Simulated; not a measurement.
# 2H-MoS2 on Mg(0001): work function and capacitance

How does 2H-MoS2 on Mg(0001) act as a gate dielectric or work-function layer?

Program: an electronic-structure code. Level of theory: plane-wave DFT, PBE-D3(BJ), built-in PAW (set soft_1); PAW set soft_1, in the first sound run; inputs show where later runs differ. Results are calculated unless marked as measured.

### Step 1. Starting point

The cell holds 4 atoms: 4 Mg. Cell: a = 3.180 Å, b = 3.180 Å, c = 25.879 Å, α = 90.0°, β = 90.0°, γ = 120.0°. Vacuum lies along c.

### Step 2. The bare metal

The metal alone, strained to the film's lattice, gives the work function from which the change is counted. The dipole correction removes the false field that a one-sided slab makes across the periodic vacuum, so each face gets a flat vacuum level of its own.

input.yaml

```yaml
crystal:
  lattice:
    - [3.18, 0.0, 0.0]
    - [-1.59, 2.753960784, 0.0]
    - [0.0, 0.0, 25.8785200811]
  atoms:
    - { symbol: Mg, position: [0.33333333, 0.66666667, 0.3477787745] }
    - { symbol: Mg, position: [0.0, 0.0, 0.4492595915] }
    - { symbol: Mg, position: [0.33333333, 0.66666667, 0.5507404085] }
    - { symbol: Mg, position: [0.0, 0.0, 0.6522212255] }
kpoints:
  mp_grid: { grid: [12, 12, 1] }
hamiltonian:
  xc: pbe
  dispersion: d3bj
  pseudopotentials: { kind: paw, paw: { folder: soft_1 } }
scf:
  occupations: { method: fermi_dirac, width: 0.1 }
  convergence: { dr2_threshold: 1.0e-09 }
efield:
  axis: 3
  dipole_correction: true
  ramp_position: 0.97
  ramp_width: 0.06
relax:
  f_tol: 0.005
  max_steps: 90
  constraints: [{ sites: [0, 1] }]
output:
  write_potential: true
  write_density: true
  volumetric_format: npy
```

Launch:

```sh
$ dft run input.yaml --threads 4 --pin off --max-ram 8192MiB --backend cpu --events-out ev --progress --plain --runs-dir out
```

Numbers of over 12 decimals in the logs are rounded to 6 here.

Log:

```text
Engine: dft, x86_64-unknown-linux-gnu
Pseudopotentials: kind: paw
Pseudopotential: Mg, paw, valence charge 10, recommended cutoff 420 eV (normal), soft_1/Mg.paw
Functional definition: PBE
  parameter kappa = 0.804
  parameter beta = 0.066725
  exchange = pbe_x(kappa = kappa, mu = beta*pi^2/3)
  correlation = pbe_c(beta = beta)
Crystal: 4 atoms, lattice volume = 226.634 Å³
Basis set: ecut = 420 eV, 4431 PW (Γ), exchange–correlation on 48×48×360 points (8 copies of the dense FFT grid, shifted against one another)
Bands: 24, of which v1, the nominal top of the filled ones, is band 20 counted from 1 (19 counted from 0)
Symmetry: 6 space group operations
k-points: 19 of 144 (time reversal used)
Non-local potential: Mg, projectors of the file, l = 0: 3, l = 1: 2, l = 2: 1
PAW form: soft (Blöchl's): semilocal exchange-correlation on the pseudo side does not see the compensation charge
PAW one-centre angular grid: Mg, 110 points (default); XC on 64 Gauss nodes
Initial density: superposition of atomic densities (neutral atoms: chi_scale 0, normalization atom)
Initial wavefunctions: pseudopotential atomic-orbital guess
Functional: x = pbe(κ = 0.804, μ = 0.219515), c = pbe(β = 0.066725)
SCF iter   1: F=—  HF=-7695.679605 eV  |F-HF|=—  |Δ(HF+E_count)|=         —  Δρ=9.88e-3  dr2=1.59e0  ethr=3.10e-3  p=0.000 e·Å  D=8.81e-14 V/Å  ΔV_dip=-0.00 eV  dr2_dipole=3.66e-7  V_vac-E_F(+/−)=4.72/4.72 eV  ⟨swp⟩=8.8  Hψ=2437  notcnv=0
efield: sawtooth ramp at fractional position 0.9700 (set: `efield.ramp_position`, or a place that a band, a saddle search or an elastic batch's reference lends), width 0.0600; the density the first Hamiltonian is built on has a dipole p = 0.000 e·Å; the dipole correction subtracts the counter field D = 8.81e-14 V/Å, which shifts the + side's vacuum level by -0.00 eV against the − side's; the planar-averaged density in the ramp window peaks in size at 1.7e-6 e/Å³
preconditioner: auto → LDOS  [metal: Δε(μ)=0.030 eV  Ē_g=4.729 eV  σ=0.100 eV  W_gap=0.07  n_scr=16 (ndim 8)  ℏωp=7.0 eV  f_vac=0.529  D(μ)=2.32/eV (n_scr^D=10)  β→1.0]
SCF iter   2: F=—  HF=-7695.510701 eV  |F-HF|=—  |Δ(HF+E_count)|=   1.69e-1  Δρ=2.98e-3  dr2=2.83e-2  ethr=3.10e-3  p=0.000 e·Å  D=7.66e-6 V/Å  ΔV_dip=-0.00 eV  dr2_dipole=4.81e-7  V_vac-E_F(+/−)=3.92/3.92 eV  ⟨swp⟩=2.0  Hψ=665  notcnv=0
SCF iter   3: F=—  HF=-7695.524513 eV  |F-HF|=—  |Δ(HF+E_count)|=   1.38e-2  Δρ=6.68e-4  dr2=3.22e-3  ethr=7.08e-5  p=0.000 e·Å  D=3.54e-6 V/Å  ΔV_dip=-0.00 eV  dr2_dipole=2.32e-8  V_vac-E_F(+/−)=3.84/3.84 eV  ⟨swp⟩=2.0  Hψ=601  notcnv=0
SCF iter   4: F=—  HF=-7695.524470 eV  |F-HF|=—  |Δ(HF+E_count)|=   4.21e-5  Δρ=1.56e-4  dr2=7.90e-5  ethr=8.05e-6  p=-0.000 e·Å  D=-4.62e-7 V/Å  ΔV_dip=0.00 eV  dr2_dipole=7.91e-13  V_vac-E_F(+/−)=3.80/3.80 eV  ⟨swp⟩=2.3  Hψ=612  notcnv=0
SCF iter   5: F=—  HF=-7695.524518 eV  |F-HF|=—  |Δ(HF+E_count)|=   4.74e-5  Δρ=2.82e-5  dr2=3.43e-6  ethr=1.98e-7  p=0.000 e·Å  D=2.51e-7 V/Å  ΔV_dip=-0.00 eV  dr2_dipole=1.18e-11  V_vac-E_F(+/−)=3.80/3.80 eV  ⟨swp⟩=3.1  Hψ=896  notcnv=0
SCF iter   6: F=—  HF=-7695.524499 eV  |F-HF|=—  |Δ(HF+E_count)|=   1.92e-5  Δρ=5.89e-6  dr2=1.87e-7  ethr=8.57e-9  p=0.000 e·Å  D=9.27e-8 V/Å  ΔV_dip=-0.00 eV  dr2_dipole=4.29e-13  V_vac-E_F(+/−)=3.79/3.79 eV  ⟨swp⟩=2.6  Hψ=660  notcnv=0
SCF iter   7: F=—  HF=-7695.524499 eV  |F-HF|=—  |Δ(HF+E_count)|=   6.83e-8  Δρ=2.05e-6  dr2=7.17e-9  ethr=4.67e-10  p=0.000 e·Å  D=2.16e-8 V/Å  ΔV_dip=-0.00 eV  dr2_dipole=6.53e-14  V_vac-E_F(+/−)=3.79/3.79 eV  ⟨swp⟩=3.0  Hψ=861  notcnv=0
SCF iter   8: F=—  HF=-7695.524499 eV  |F-HF|=—  |Δ(HF+E_count)|=   7.23e-9  Δρ=5.57e-7  dr2=1.09e-9  ethr=2.50e-12  p=0.000 e·Å  D=8.01e-9 V/Å  ΔV_dip=-0.00 eV  dr2_dipole=3.14e-16  V_vac-E_F(+/−)=3.79/3.79 eV  ⟨swp⟩=8.8  Hψ=2682  notcnv=0
SCF iter   9: F=-7695.524499 eV  HF=-7695.524499 eV  |F-HF|=4.27e-11  |Δ(HF+E_count)|=   1.05e-9  Δρ=7.14e-8  dr2=1.66e-11  ethr=2.50e-12  p=0.000 e·Å  D=1.34e-9 V/Å  ΔV_dip=-0.00 eV  dr2_dipole=6.16e-18  V_vac-E_F(+/−)=3.79/3.79 eV  ⟨swp⟩=7.3  Hψ=2253  notcnv=0
SCF 1 converged in 9 iterations: F = -7695.524499 eV  dr2 = 1.66e-11
  greatest PAW one-centre occupation: 1.000 electrons in one spin orbital (limit 2), on the Mg atom at site 1 (counted from 0), in its partial waves of l = 0
relax step   1: F+E_penalty+E_count = -7695.52449869 eV  Δ(F+E_penalty+E_count) = +0.000e0 eV  max|allowed force component| = 5.787e-2 eV/Å  Δτ_max = 0.0000 Å  (9 SCF iters, accepted)
Initial density: handed on by an earlier stage of this run
Initial wavefunctions: those handed on with the density
iter 1 solved again at ethr=4.00e-5 eV; its pass at ethr=3.10e-3 eV (dr2=1.60e-2 eV) is discarded
SCF iter   1: F=—  HF=-7695.528145 eV  |F-HF|=—  |Δ(HF+E_count)|=         —  Δρ=7.19e-4  dr2=1.07e-2  ethr=4.00e-5  p=0.000 e·Å  D=4.34e-7 V/Å  ΔV_dip=-0.00 eV  dr2_dipole=5.79e-4  V_vac-E_F(+/−)=3.81/3.81 eV  ⟨swp⟩=2.1  Hψ=1895  notcnv=0
efield: sawtooth ramp at fractional position 0.9700 (set: `efield.ramp_position`, or a place that a band, a saddle search or an elastic batch's reference lends), width 0.0600; the density the first Hamiltonian is built on has a dipole p = 0.000 e·Å; the dipole correction subtracts the counter field D = 4.34e-7 V/Å, which shifts the + side's vacuum level by -0.00 eV against the − side's; the planar-averaged density in the ramp window peaks in size at 7.1e-6 e/Å³
preconditioner: auto → LDOS  [metal: Δε(μ)=0.207 eV  Ē_g=4.602 eV  σ=0.100 eV  W_gap=0.48  n_scr=16 (ndim 8)  ℏωp=7.0 eV  f_vac=0.534  D(μ)=2.13/eV (n_scr^D=10)  β→1.0]
SCF iter   2: F=—  HF=-7695.527718 eV  |F-HF|=—  |Δ(HF+E_count)|=   4.26e-4  Δρ=1.87e-4  dr2=2.50e-4  ethr=2.66e-5  p=0.000 e·Å  D=3.41e-4 V/Å  ΔV_dip=-0.01 eV  dr2_dipole=4.16e-5  V_vac-E_F(+/−)=3.79/3.80 eV  ⟨swp⟩=1.6  Hψ=469  notcnv=0
SCF iter   3: F=—  HF=-7695.527744 eV  |F-HF|=—  |Δ(HF+E_count)|=   2.54e-5  Δρ=5.42e-5  dr2=3.15e-5  ethr=6.26e-7  p=0.000 e·Å  D=4.02e-5 V/Å  ΔV_dip=-0.00 eV  dr2_dipole=4.70e-7  V_vac-E_F(+/−)=3.80/3.80 eV  ⟨swp⟩=2.0  Hψ=548  notcnv=0
SCF iter   4: F=—  HF=-7695.527765 eV  |F-HF|=—  |Δ(HF+E_count)|=   2.07e-5  Δρ=1.08e-5  dr2=5.54e-7  ethr=7.88e-8  p=-0.000 e·Å  D=-1.75e-6 V/Å  ΔV_dip=0.00 eV  dr2_dipole=6.10e-9  V_vac-E_F(+/−)=3.80/3.80 eV  ⟨swp⟩=2.0  Hψ=518  notcnv=0
SCF iter   5: F=—  HF=-7695.527741 eV  |F-HF|=—  |Δ(HF+E_count)|=   2.39e-5  Δρ=2.91e-6  dr2=5.80e-8  ethr=1.38e-9  p=-0.000 e·Å  D=-6.27e-5 V/Å  ΔV_dip=0.00 eV  dr2_dipole=4.08e-9  V_vac-E_F(+/−)=3.80/3.80 eV  ⟨swp⟩=2.4  Hψ=771  notcnv=0
SCF iter   6: F=—  HF=-7695.527741 eV  |F-HF|=—  |Δ(HF+E_count)|=   2.29e-8  Δρ=7.53e-7  dr2=1.85e-9  ethr=1.45e-10  p=-0.000 e·Å  D=-7.92e-5 V/Å  ΔV_dip=0.00 eV  dr2_dipole=1.56e-12  V_vac-E_F(+/−)=3.80/3.80 eV  ⟨swp⟩=2.1  Hψ=828  notcnv=0
SCF iter   7: F=-7695.527741 eV  HF=-7695.527741 eV  |F-HF|=5.64e-11  |Δ(HF+E_count)|=   1.59e-9  Δρ=2.38e-7  dr2=1.78e-10  ethr=2.50e-12  p=-0.000 e·Å  D=-8.40e-5 V/Å  ΔV_dip=0.00 eV  dr2_dipole=8.81e-12  V_vac-E_F(+/−)=3.80/3.80 eV  ⟨swp⟩=8.3  Hψ=2530  notcnv=0
SCF 2 converged in 7 iterations: F = -7695.527741 eV  dr2 = 1.78e-10
  greatest PAW one-centre occupation: 1.000 electrons in one spin orbital (limit 2), on the Mg atom at site 2 (counted from 0), in its partial waves of l = 0
relax step   2: F+E_penalty+E_count = -7695.52774070 eV  Δ(F+E_penalty+E_count) = -3.242e-3 eV  max|allowed force component| = 1.450e-2 eV/Å  Δτ_max = 0.0716 Å  (7 SCF iters, accepted)
SCF iter   1: F=—  HF=-7695.527892 eV  |F-HF|=—  |Δ(HF+E_count)|=         —  Δρ=1.77e-4  dr2=6.78e-4  ethr=1.54e-5  p=-0.000 e·Å  D=-8.38e-5 V/Å  ΔV_dip=0.00 eV  dr2_dipole=1.24e-4  V_vac-E_F(+/−)=3.80/3.80 eV  ⟨swp⟩=4.2  Hψ=1061  notcnv=0
efield: sawtooth ramp at fractional position 0.9700 (set: `efield.ramp_position`, or a place that a band, a saddle search or an elastic batch's reference lends), width 0.0600; the density the first Hamiltonian is built on has a dipole p = -0.000 e·Å; the dipole correction subtracts the counter field D = -8.38e-5 V/Å, which shifts the + side's vacuum level by +0.00 eV against the − side's; the planar-averaged density in the ramp window peaks in size at 8.3e-6 e/Å³
preconditioner: auto → LDOS  [metal: Δε(μ)=0.205 eV  Ē_g=4.604 eV  σ=0.100 eV  W_gap=0.47  n_scr=16 (ndim 8)  ℏωp=7.0 eV  f_vac=0.534  D(μ)=2.16/eV (n_scr^D=10)  β→1.0]
SCF iter   2: F=—  HF=-7695.527884 eV  |F-HF|=—  |Δ(HF+E_count)|=   8.07e-6  Δρ=5.12e-5  dr2=1.32e-4  ethr=1.69e-6  p=0.000 e·Å  D=2.33e-4 V/Å  ΔV_dip=-0.01 eV  dr2_dipole=7.70e-5  V_vac-E_F(+/−)=3.80/3.80 eV  ⟨swp⟩=1.6  Hψ=622  notcnv=0
SCF iter   3: F=—  HF=-7695.527882 eV  |F-HF|=—  |Δ(HF+E_count)|=   1.94e-6  Δρ=1.50e-5  dr2=6.17e-6  ethr=3.30e-7  p=-0.000 e·Å  D=-4.91e-5 V/Å  ΔV_dip=0.00 eV  dr2_dipole=3.00e-6  V_vac-E_F(+/−)=3.80/3.80 eV  ⟨swp⟩=1.4  Hψ=465  notcnv=0
SCF iter   4: F=—  HF=-7695.527899 eV  |F-HF|=—  |Δ(HF+E_count)|=   1.67e-5  Δρ=3.30e-6  dr2=2.06e-7  ethr=1.54e-8  p=-0.000 e·Å  D=-1.41e-4 V/Å  ΔV_dip=0.00 eV  dr2_dipole=5.54e-8  V_vac-E_F(+/−)=3.80/3.80 eV  ⟨swp⟩=2.0  Hψ=521  notcnv=0
SCF iter   5: F=—  HF=-7695.527875 eV  |F-HF|=—  |Δ(HF+E_count)|=   2.40e-5  Δρ=1.04e-6  dr2=7.69e-9  ethr=5.15e-10  p=-0.000 e·Å  D=-1.47e-4 V/Å  ΔV_dip=0.00 eV  dr2_dipole=1.97e-9  V_vac-E_F(+/−)=3.80/3.80 eV  ⟨swp⟩=2.1  Hψ=592  notcnv=0
SCF iter   6: F=-7695.527875 eV  HF=-7695.527875 eV  |F-HF|=8.48e-10  |Δ(HF+E_count)|=   6.76e-9  Δρ=3.07e-7  dr2=9.34e-10  ethr=2.50e-12  p=-0.000 e·Å  D=-1.50e-4 V/Å  ΔV_dip=0.00 eV  dr2_dipole=1.83e-10  V_vac-E_F(+/−)=3.80/3.80 eV  ⟨swp⟩=8.7  Hψ=2607  notcnv=0
SCF 3 converged in 6 iterations: F = -7695.527875 eV  dr2 = 9.34e-10
relax step   3: F+E_penalty+E_count = -7695.52787487 eV  Δ(F+E_penalty+E_count) = -1.342e-4 eV  max|allowed force component| = 1.617e-3 eV/Å  Δτ_max = 0.0202 Å  (6 SCF iters, accepted)
NSCF: frozen V_eff on 19 k-points
the band table was solved once a step of the walk had ended and its energy, with any forces and stress, was formed, with the checks that follow a solve (2503 applications of the Hamiltonian). They found nothing against the state; the energy, forces and stress were not computed again (output.eigenvalues in the input reference)
WARN: The output density's exchange-correlation potential varies sharply where the density is thin. Do not read a vacuum level from v_tot or v_xc, or from such a field of the output density. On a cell that repeats whose density bears no net charge and no dipole along the vacuum's axis use v_es (v_loc + v_h of the components); under efield.dipole_correction with no amplitude use v_es + v_field, which holds any externa [...]
SCF converged after 6 iterations
Free energy (F): -7695.527875 eV
Harris-Foulkes:  -7695.527875 eV  (|F-HF|=8.48e-10)
Internal energy: -7695.458477 eV  (E = F + TS)
E sigma→0 (E₀):  -7695.493176 eV
Entropy (-TS):   -0.069398 eV (-17.349 meV/atom)
Fermi energy:    0.053260 eV
Dipole field:    D = -0.000133 V/Å  (p = -0.000167 e·Å, saw-weighted, corrected)
Work function:   Φ+ = 3.8032 eV   Φ− = 3.7998 eV
Levels:          The Fermi level and band energies are counted from a zero that moves with the ramp; work functions are not
--- Per-component energies (eV) ---
  E_band       = -1652.918626
  E_kinetic    = 275.350888
  E_local      = -33301.665818  (includes V_loc(G=0)·N_el)
  E_nonlocal   = 782.316718
  E_hartree    = 15450.355986
  E_xc         = -102.527701
  E_vxc        = -132.186153  (∫ρ·V_xc dr)
  E_paw        = -1205.776505  (= ΣΔE_a)
  E_vpaw       = -177.446166  (= ΣTr[D̂ρ^β])
  E_aug_tail   = -0.000602  (compensation charges beyond the density's cutoff)
  E_efield     = 0.000000  (sawtooth field / dipole correction)
  E_vefield    = -0.000212  (∫n·V_field dr)
  E_ewald      = 10407.387117
  E_disp       = -0.898560  (pairwise vdW)
  E_smearing   = -0.069398  (= −TS)
  E_closure    = -0.000000  (closes the sum)
  Σ components = -7695.527875   (vs F -7695.527875, Δ=0.00e0)
--- Forces (eV/Å), atoms counted from 1 ---
  atom   1  Mg     0.00000000    -0.00000000     0.03075046
  atom   2  Mg     0.00000000     0.00000000    -0.03168824
  atom   3  Mg     0.00000000    -0.00000000     0.00161662
  atom   4  Mg     0.00000000     0.00000000    -0.00068111
  max |Σ_I F_I| component: 2.28e-6 eV/Å
--- Band table (eV; the first three rows and the last of 19) ---
  k-point 0: bands = [... 16 lower, -6.6002, -5.7810, -4.5147, -2.7204, -0.9628, 1.2580, 2.8612, 3.7300]
  k-point 1: bands = [... 16 lower, -6.4620, -5.6437, -4.3787, -2.5851, -0.8344, 1.3876, 2.9932, 3.8641]
  k-point 2: bands = [... 16 lower, -6.0486, -5.2331, -3.9720, -2.1813, -0.4491, 1.7714, 3.3845, 4.2631]
  k-point 18: bands = [... 16 lower, -0.2669, -0.2310, -0.2238, 0.4661, 0.4685, 0.4778, 1.6092, 2.2943]
--- Relaxed structure (3 steps of the walk, 3 accepted, 0 SCFs on fresh bases) ---
  F+E_penalty+E_count = -7695.52787487 eV   max|allowed force component| = 1.617e-3 eV/Å
  atoms:
    - { symbol: Mg, position: [0.333333, 0.666667, 0.347779] }
    - { symbol: Mg, position: [-1.8503717008154225e-17, 2.7755575615628914e-17, 0.4492595915] }
    - { symbol: Mg, position: [0.333333, 0.666667, 0.548127] }
    - { symbol: Mg, position: [-1.8503717008154225e-17, 2.7755575615628914e-17, 0.648676] }
```

The job ended after 2.1 s (4 threads of AMD EPYC 9B45 (Zen 5), shared host; peak memory 0.53 GiB).

The steps of the relaxation:

| step | energy less that of the first step (eV) | largest force component (eV/Å) |
| --- | --- | --- |
| 1 | 0.0000 | 0.0579 |
| 2 | -0.0032 | 0.0145 |
| 3 | -0.0034 | 0.0016 |

The run keeps the 6 symmetry operations that it works with, so distortions that break them were not tested.

The atoms that moved most (Å):

| atom | dx | dy | dz | length |
| --- | --- | --- | --- | --- |
| Mg4 | 0.000 | 0.000 | -0.092 | 0.092 |
| Mg3 | 0.000 | 0.000 | -0.068 | 0.068 |

Numbers from this step:

```yaml
energy_at_zero_smearing: -7695.4932 eV
work_function_upper_face: 3.803 eV
dipole_along_the_normal: -1.67e-4 e·Å
```

Running mean over 2.626 and then 6.263 Å of the planar mean; the ramp of the sawtooth is left out. Table of electron's electrostatic potential energy less the Fermi level by z:

| z (Å) | electron's electrostatic potential energy less the Fermi level (eV) |
| --- | --- |
| 4 | 3.68 |
| 5 | 3.00 |
| 6 | 1.70 |
| 7 | 0.334 |
| 8 | -1.02 |
| 9 | -2.38 |
| 10 | -3.72 |
| 11 | -4.63 |
| 12 | -4.79 |
| 13 | -4.80 |
| 14 | -4.80 |
| 15 | -4.54 |
| 16 | -3.47 |
| 17 | -2.11 |
| 18 | -0.756 |
| 19 | 0.622 |
| 20 | 1.99 |
| 21 | 3.22 |
| 22 | 3.72 |

The relaxation took 3 steps and lowered the energy by 0.0034 eV; the largest force on the free atoms ends at 0.0016 eV/Å.

The work function of the upper face is 3.80 eV.

(Part 1 of 6 ends here.)

[Logs are printed without paths, hosts, clocks, repeated set-up lines and the standing remarks that a program may print on its own settings, such as how far it seeks lower states.]

[Hosts, paths, dates, database ids (printed as entryN), source tags and the programs' standing remarks are cut or masked in the printed files.]

[Maps of the electrostatic potential energy from the program leave out the sawtooth potential of an applied field or a dipole correction, so their vacuum need not be flat; planar profiles and work functions include it.]
